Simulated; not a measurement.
# What other settings do to the phonons of LaN (model cell, started as zinc blende), part 2 of 3

Aim: a phonon run on LaN (model cell, started as zinc blende) at the usual settings, then tests of other inputs against it.

DFT LDA, scalar-relativistic, plane waves, PAW.

So far, highest frequency on the path or at a solved wavevector (cm⁻¹): step 2 (the dispersion) 531.

The structure was built from a prototype and need not be the compound's stable phase.

### Step 3. Test: response accuracy high

The change under test: response accuracy high. The key sets when the response loops end. Against the base run the input also has a 2×2×2 q mesh and no Raman tensors.

The input, input.yaml:

```yaml
crystal:
  lattice:
    - [0.0, 2.7526580406, 2.7526580406]
    - [2.7526580406, 0.0, 2.7526580406]
    - [2.7526580406, 2.7526580406, 0.0]
  atoms:
    - { symbol: La, position: [0.0, 0.0, 0.0] }
    - { symbol: "N", position: [0.25, 0.25, 0.25] }
kpoints:
  mp_grid: { grid: [8, 8, 8] }
hamiltonian:
  xc: lda
scf:
  occupations: { method: fixed }
output:
  eigenvalues: true
phonons:
  method: dfpt
  dielectric: true
  rigid_motions: translations
  qmesh: [2, 2, 2]
  temperatures: { t_max: 1000, t_step: 50 }
  qpath:
    path:
      - [[0.0, 0.0, 0.0], [-0.5, -0.5, 0.0], [-0.375, -0.375, 0.25]]
      - [[-0.375, 0.0, 0.375], [0.0, 0.0, 0.0], [0.0, 0.0, 0.5], [-0.5, -0.25, 0.25], [-0.5, -0.5, 0.0]]
    npoints: 10
  response_accuracy: high
```

On the command line:

```
> dft run input.yaml --threads 4 --pin off --max-ram 7168MiB --backend cpu --events-out ev --progress --plain --runs-dir out
```

Numbers of over 12 decimals in the logs are rounded to 6 here.

Output:

```text
[...]
Crystal: 2 atoms, lattice volume = 41.714 Å³
Basis set: ecut = 420 eV, 869 PW (Γ), exchange–correlation on 54×54×54 points (8 copies of the dense FFT grid, shifted against one another)
Bands: 12, of which v1, the nominal top of the filled ones, is band 8 counted from 1 (7 counted from 0)
Symmetry: 24 space group operations
k-points: 95 of 512 (irreducible under 4 space group operations, time reversal used)
[...]
SCF iter   1: F=—  HF=-6452.586287 eV  |F-HF|=—  |Δ(HF+E_count)|=         —  Δρ=7.59e-3  dr2=2.75e-2  ethr=1.77e-3  ⟨swp⟩=3.0  Hψ=5130  notcnv=0  defer=150
[...]
SCF iter   7: F=-6452.580514 eV  HF=-6452.580514 eV  |F-HF|=1.27e-11  |Δ(HF+E_count)|=  4.18e-11  Δρ=3.80e-7  dr2=3.97e-11  ethr=1.00e-12  ⟨swp⟩=6.4  Hψ=7752  notcnv=0
SCF 1 converged in 7 iterations: F = -6452.580514 eV  dr2 = 3.97e-11
[...]
Bands: 9, of which v1, the nominal top of the filled ones, is band 8 counted from 1 (7 counted from 0)
k-points: 60 of 512 (irreducible under 6 space group operations, time reversal used)
[...]
Eigensolver: Dense (60 Hₖ)
SCF iter   1: F=—  HF=-6452.582443 eV  |F-HF|=—  |Δ(HF+E_count)|=         —  Δρ=3.21e-4  dr2=7.55e-6  ethr=1.00e-1
[...]
SCF iter   4: F=-6452.582444 eV  HF=-6452.582444 eV  |F-HF|=1.12e-9  |Δ(HF+E_count)|=   5.91e-7  Δρ=9.50e-6  dr2=1.29e-8  ethr=2.45e-8
SCF 1 converged in 4 iterations: F = -6452.582444 eV  dr2 = 1.29e-8
[...]
NSCF: frozen V_eff on 29 k-points
[...]
SCF converged after 7 iterations
Free energy (F): -6452.580514 eV
[...]
Internal energy: -6452.580514 eV  (E = F + TS)
E sigma→0 (E₀):  -6452.580514 eV
Fermi energy:    9.603067 eV
[...]
--- Band table (eV; the first three rows and the last of 95) ---
  k-point 0: bands = [... 4 lower, -1.8766, 7.4360, 7.4360, 7.4360, 10.6218, 13.4334, 13.4334, 13.4334]
  k-point 1: bands = [... 4 lower, -1.5092, 7.4150, 7.5494, 7.5494, 11.1281, 13.3689, 13.3689, 13.3869]
  k-point 2: bands = [... 4 lower, -0.9734, 7.7209, 7.7980, 7.7980, 11.9007, 13.2674, 13.2674, 13.3628]
  k-point 94: bands = [... 4 lower, 0.1097, 8.1728, 8.2686, 9.2741, 11.9463, 12.8991, 13.5063, 13.6002]
[...]
ASR residual: 4.119e-4 → 0.000e0 eV/Å²; symmetrization residual: 1.184e-9 eV/Å²
  ASR residual per site (eV/Å²): 1.33e-4 4.12e-4
  Γ frequencies (cm⁻¹): 0.00 0.00 0.00 357.46 357.46 357.46
  ε∞ (high-frequency dielectric tensor):
        8.630455     0.000000     0.000000
        0.000000     8.630455    -0.000000
        0.000000    -0.000000     8.630455
  ε⁰ (static dielectric tensor: ions relaxed, cell fixed):
       18.592460     0.000000     0.000000
        0.000000    18.592460    -0.000000
        0.000000    -0.000000    18.592460
  ε⁰ − ε∞ (ionic part):
        9.962006     0.000000     0.000000
        0.000000     9.962006    -0.000000
        0.000000    -0.000000     9.962006
[...]
Born effective charges Z* (e; rows j = field, columns β = displacement):
    site 0:
         3.70547    0.00000    0.00000
         0.00000    3.70547    0.00000
         0.00000    0.00000    3.70547
    site 1:
        -3.70547   -0.00000   -0.00000
        -0.00000   -3.70547   -0.00000
        -0.00000   -0.00000   -3.70547
  Z* charge neutrality: 1.200e-4 e pre-enforcement
  solved inside a basis spanned on kpoints, on 8×8×8 k-points, its susceptibility summed on 12×12×12: ε∞ is read to err by 2.4e-2, Z* by 1.2e-2 e (field_mesh: kpoints solves on kpoints); Z* is corrected for what the basis lacks
  optical modes at Γ without the LO–TO term, one row a degenerate level:
      ω (cm⁻¹)  modes    IR ((D/Å)²/amu)
        357.46      3            74.6875
  optical modes at Γ + LO–TO along q̂ = [1.0000, 0.0000, 0.0000]:
      ω (cm⁻¹)  modes    IR ((D/Å)²/amu)
        357.46      2            49.7917
        524.66      1            24.8958
  optical modes at Γ + LO–TO along q̂ = [0.0000, 1.0000, 0.0000]:
      ω (cm⁻¹)  modes    IR ((D/Å)²/amu)
        357.46      2            49.7917
        524.66      1            24.8958
  optical modes at Γ + LO–TO along q̂ = [0.0000, 0.0000, 1.0000]:
      ω (cm⁻¹)  modes    IR ((D/Å)²/amu)
        357.46      2            49.7917
        524.66      1            24.8958
--- Phonons (arbitrary-q DFPT): 3 irreducible q on the 2×2×2 mesh ---
[...]
interpolated dispersion: 63 rows × 6 modes
[...]
```

The job ended after 71 s (4 threads of Arm Neoverse V2, shared host; peak memory 0.59 GiB).

Numbers from this step:

| Item | Value |
| --- | --- |
| sum-rule residual before enforcement | 4.12e-4 eV/Å² |
| miss of the charge sum rule | 1.20e-4 e |
| estimated error of the dielectric tensor | 0.02443 |
| estimated error of the Born charges | 0.01178 e |
| highest frequency on the path or at a solved wavevector | 528.8 cm⁻¹ |
| mean frequency | 253.1 cm⁻¹ |
| Debye temperature (second moment) | 548 K |
| logarithmic mean frequency | 201.3 cm⁻¹ |
| lowest mode on the q mesh (acoustic modes at Γ apart) | 58.48 cm⁻¹ |
| zero-point energy per atom | 47.08 meV |
| heat capacity at 300 K | 21.46 J/(mol atoms K) |
| vibrational entropy at 300 K | 27.73 J/(mol atoms K) |
| edges of the widest gap between branches, on path and mesh | 190, 298.1 cm⁻¹ |

Frequencies (cm⁻¹) solved at each irreducible wavevector; negative means imaginary. Frequencies by wavevector, by row:

| q in reciprocal lattice units | star | mode 1 | mode 2 | mode 3 | mode 4 | mode 5 | mode 6 |
| --- | --- | --- | --- | --- | --- | --- | --- |
| 0 0 0 | 1 | 0 | 0 | 0 | 357.5 | 357.5 | 357.5 |
| 0 0 -0.5 | 4 | 58.5 | 58.5 | 189.9 | 336.7 | 336.7 | 506 |
| 0 -0.5 -0.5 | 3 | 107.9 | 107.9 | 183.6 | 298.1 | 298.1 | 528.8 |

Without the LO-TO term. Patterns of degenerate modes are one choice out of their space. The modes at Γ (shares of kinetic energy by element, %):

| mode | frequency (cm⁻¹) | symmetry | La % | N % |
| --- | --- | --- | --- | --- |
| 1 | 0.0 | acoustic | 91 | 9 |
| 2 | 0.0 | acoustic | 91 | 9 |
| 3 | 0.0 | acoustic | 91 | 9 |
| 4 | 357.5 | T2 | 9 | 91 |
| 5 | 357.5 | T2 | 9 | 91 |
| 6 | 357.5 | T2 | 9 | 91 |

Displacements in mode 5 (357.5 cm⁻¹), the largest set to 1:
```
La1 -0.10 -0.04 -0.03
N2   1.00  0.41  0.26
```

With response accuracy high the modes at Γ move by less than 0.1 cm⁻¹.

### Step 4. Test: listed wavevectors

The change under test: listed wavevectors. Wavevectors can be solved one by one, with no interpolation. Against the base run the input also has no field response and no Raman tensors.

input.yaml, the sections that differ from step 3:

```yaml
phonons:
  method: dfpt
  qpoints: [[0.5, 0, 0], [0.5, 0.5, 0], [0.25, 0, 0]]
# crystal, kpoints, hamiltonian, scf, output: as in step 3
```

Output:

```text
[...]
Crystal: 2 atoms, lattice volume = 41.714 Å³
Basis set: ecut = 420 eV, 869 PW (Γ), exchange–correlation on 54×54×54 points (8 copies of the dense FFT grid, shifted against one another)
Bands: 12, of which v1, the nominal top of the filled ones, is band 8 counted from 1 (7 counted from 0)
Symmetry: 24 space group operations
k-points: 29 of 512 (time reversal used)
[...]
SCF iter   1: F=—  HF=-6452.586317 eV  |F-HF|=—  |Δ(HF+E_count)|=         —  Δρ=7.59e-3  dr2=2.75e-2  ethr=1.77e-3  ⟨swp⟩=3.0  Hψ=1567  notcnv=0  defer=42
[...]
SCF iter   8: F=-6452.580514 eV  HF=-6452.580514 eV  |F-HF|=1.82e-12  |Δ(HF+E_count)|=  1.73e-11  Δρ=4.20e-8  dr2=6.10e-13  ethr=1.00e-12  ⟨swp⟩=6.6  Hψ=1936  notcnv=0
SCF 1 converged in 8 iterations: F = -6452.580514 eV  dr2 = 6.10e-13
[...]
SCF converged after 8 iterations
Free energy (F): -6452.580514 eV
[...]
Internal energy: -6452.580514 eV  (E = F + TS)
E sigma→0 (E₀):  -6452.580514 eV
Fermi energy:    9.603071 eV
[...]
--- Band table (eV; the first three rows and the last of 29) ---
  k-point 0: bands = [... 4 lower, -1.8766, 7.4360, 7.4360, 7.4360, 10.6218, 13.4334, 13.4334, 13.4334]
  k-point 1: bands = [... 4 lower, -1.5092, 7.4150, 7.5494, 7.5494, 11.1281, 13.3689, 13.3689, 13.3869]
  k-point 2: bands = [... 4 lower, -0.9734, 7.7209, 7.7980, 7.7980, 11.9007, 13.2674, 13.2674, 13.3628]
  k-point 28: bands = [... 4 lower, 0.1097, 8.1728, 8.2686, 9.2741, 11.9463, 12.8991, 13.5063, 13.6002]
--- Phonons (Γ-DFPT): 2 representative perturbations + reference (Σ response iterations 6) ---
  ASR residual: 6.804e-5 → 0.000e0 eV/Å²; symmetrization residual: 1.239e-7 eV/Å²
  ASR residual per site (eV/Å²): 6.80e-5 3.57e-5
  Γ frequencies (cm⁻¹): 0.00 0.00 0.00 357.46 357.46 357.46
  non-analytic LO–TO correction: not included (Born effective charges unavailable; polar crystals: no LO–TO splitting at Γ)
--- Phonons (arbitrary-q DFPT): 3 explicit q-points ---
  q = [0.5, 0, 0] (2 solved perturbations on 150 of 512 k-point pairs; hermiticity 3.89e-8, symmetrization 2.88e-14): 58.48 58.48 189.95 336.70 336.70 506.02
  q = [0.5, 0.5, 0] (4 solved perturbations in 308 linear systems a pass and spin channel, the states on 95 of 512 k-point pairs; hermiticity 1.58e-8, symmetrization 4.77e-14): 107.88 107.88 183.60 298.05 298.05 528.75
[...]
```

The job ended after 62 s (4 threads; peak memory 0.7 GiB; 76 s of CPU time).

Numbers from this step:

* sum-rule residual before enforcement: 6.80e-5 eV/Å²

Frequencies (cm⁻¹) solved at each listed wavevector; negative means imaginary. Points related by symmetry give equal rows. Frequencies by wavevector, by row:

| q in reciprocal lattice units | mode 1 | mode 2 | mode 3 | mode 4 | mode 5 | mode 6 |
| --- | --- | --- | --- | --- | --- | --- |
| 0.5 0 0 | 58.5 | 58.5 | 189.9 | 336.7 | 336.7 | 506 |
| 0.5 0.5 0 | 107.9 | 107.9 | 183.6 | 298.1 | 298.1 | 528.8 |
| 0.25 0 0 | 39.5 | 39.5 | 121.3 | 348.7 | 348.7 | 520.3 |

Without the LO-TO term. Patterns of degenerate modes are one choice out of their space. Modes at Γ, with each element's share of the kinetic energy:

(Unchanged from step 3.)

Solved one by one, the lowest modes are 58.5 cm⁻¹ at q = (0.5, 0, 0), 107.9 cm⁻¹ at q = (0.5, 0.5, 0) and 39.5 cm⁻¹ at q = (0.25, 0, 0).

(Continued in part 3 of 3.)

[Logs are printed without paths, hosts, clocks, repeated set-up lines and the standing remarks that a program may print on its own settings, such as how far it seeks lower states.]

[Hosts, paths, dates, database ids (printed as entryN), source tags and the programs' standing remarks are cut or masked in the printed files.]
